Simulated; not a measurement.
# Settings and their price: random alloy of the zinc-blende GaP-InP line, x = 0.125 (64 atoms)

The cell holds 64 atoms: 28 Ga, 32 P and 4 In. Its edges and angles: a = 11.133 Å, b = 11.133 Å, c = 11.133 Å, α = 90.0°, β = 90.0°, γ = 90.0°. It derives from GaP (zinc-blende GaP-InP) and InP, repeated 2×2×2. Zinc-blende GaP-InP: 64 atoms, 4 of 32 Ga sites given to In at random, cell and internal coordinates interpolated linearly between the end members (Vegard's rule); not relaxed, displaced by a Gaussian of 0.02 Å. Lattice constants are starting values near those of PBE.

Geometry: as built.

Reference run: Kohn-Sham DFT, PBE, PAW (set soft_2), plane waves, cutoff 420 eV, Γ point, fixed occupations.

| Item | Value |
| --- | --- |
| r.m.s. force component | 0.5114 eV/Å |
| pressure | 0.7557 GPa |
| gap (highest filled to lowest empty level) | 1.272 eV |
| SCF cycles | 9 |
| time | 30 s on 4 threads of Intel Xeon Platinum 8488C (Sapphire Rapids), shared host |

Q: Estimate how much each variant changes the results, and its time and memory.
- functional HSE06
- functional r2SCAN (500 eV)
- functional LDA
- functional HSE06, support functions
- functional PBE0
- functional PBEsol
- functional B3LYP

Each row is set against the plane-wave reference (Kohn-Sham DFT, PBE, PAW (set soft_2), plane waves; r.m.s. force component 0.511 eV/Å). Times are for 4 threads of Intel Xeon Platinum 8488C (Sapphire Rapids), shared host. The reference's time includes grids, which some other runs skip.

| run | Δ force, r.m.s. (meV/Å) | share of r.m.s. force (%) | Δ pressure (GPa) | Δ gap (eV) | cycles | time | host memory (GiB) |
| --- | --- | --- | --- | --- | --- | --- | --- |
| reference | - | - | - | - | 9 | 30 s | 1.7 |
| functional HSE06 | 16.5 | 3.22 | -1.87 | 0.928 | 22 | 5.1 min | 3.9 |
| functional r2SCAN (500 eV) | 23.9 | 4.68 | -2.29 | 0.433 | 9 | 42 s | 4.2 |
| functional LDA | 32.1 | 6.28 | -4.87 | -0.218 | 8 | 14 s | 1.6 |
| functional HSE06, support functions | 16.4 | 3.20 | -1.86 | 0.929 | 14 | 20 min | 11 |
| functional PBE0 | 18.7 | 3.67 | -2.12 | 1.61 | 22 | 4.5 min | 3.9 |
| functional PBEsol | 17.6 | 3.43 | -2.84 | -0.0848 | 8 | 14 s | 1.7 |
| functional B3LYP | 25.0 | 4.88 | 1.03 | 1.19 | 23 | 4.6 min | 4.0 |

Among the changes of functional, dispersion, potentials or spin set against this reference that can be judged, functional LDA moves the forces most, by 32 meV/Å r.m.s. (6.3 %). Left aside, for changing more than the model or being in doubt: functional HSE06, support functions (16 meV/Å). The gap changes by +0.93 eV with HSE06. 

[Hosts, paths, dates, database ids (printed as entryN), source tags and the programs' standing remarks are cut or masked in the printed files.]
